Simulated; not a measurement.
### S in Ru(0001), 2x2: scattering by a point defect

The cell holds 64 atoms: 63 Ru and 1 S. Cell: a = 5.412 Å, b = 5.412 Å, c = 34.255 Å, α = 90.0°, β = 90.0°, γ = 120.0°. It derives from Ru. Regions: lead, 40 atoms (40 Ru); scattering region, 24 atoms (23 Ru and 1 S). The structure is stacked along c, and the current runs across the ab planes.

```yaml
method: plane-wave DFT, PBE, PAW files; ballistic transport by layer matching (Landauer), zero bias; PAW set soft_1 (and 1 further level or step)
program: unnamed code
settings_of_one_run: cutoff 420 eV, 5×5×1 k-mesh, Fermi-Dirac occupations, smearing width 0.1 eV, face Ru(0001), defect S, site substitutional, lateral cell 2x2, PAW set soft 1
cost: 1 run, 7.5 min in all on 4 threads of Arm Neoverse V1, shared host (the runs of this entry)
share_of_channels_that_pass_rigid: 0.548
area_resistance_rigid: 0.456 fΩ m²
resistivity_per_at_from_the_area_resistance_times_3_over_4_rigid: 6.38 µΩ cm
```

The plane of defects adds 0.46 fΩ m². Scaled to one atomic per cent that is 8.5 µΩ cm as it stands and 6.4 with the factor 3/4 for isotropic scattering on a spherical Fermi surface; with the reflection in place of the resistance taken as linear in the density it would be 3.5. These are rough estimates of the dilute value, not bounds. One S in each 2x2 cell reflects 45 % of the lead's channels.

[Logs are printed without paths, hosts, clocks, repeated set-up lines and the standing remarks that a program may print on its own settings, such as how far it seeks lower states.]

[Hosts, paths, dates, database ids (printed as entryN), source tags and the programs' standing remarks are cut or masked in the printed files.]
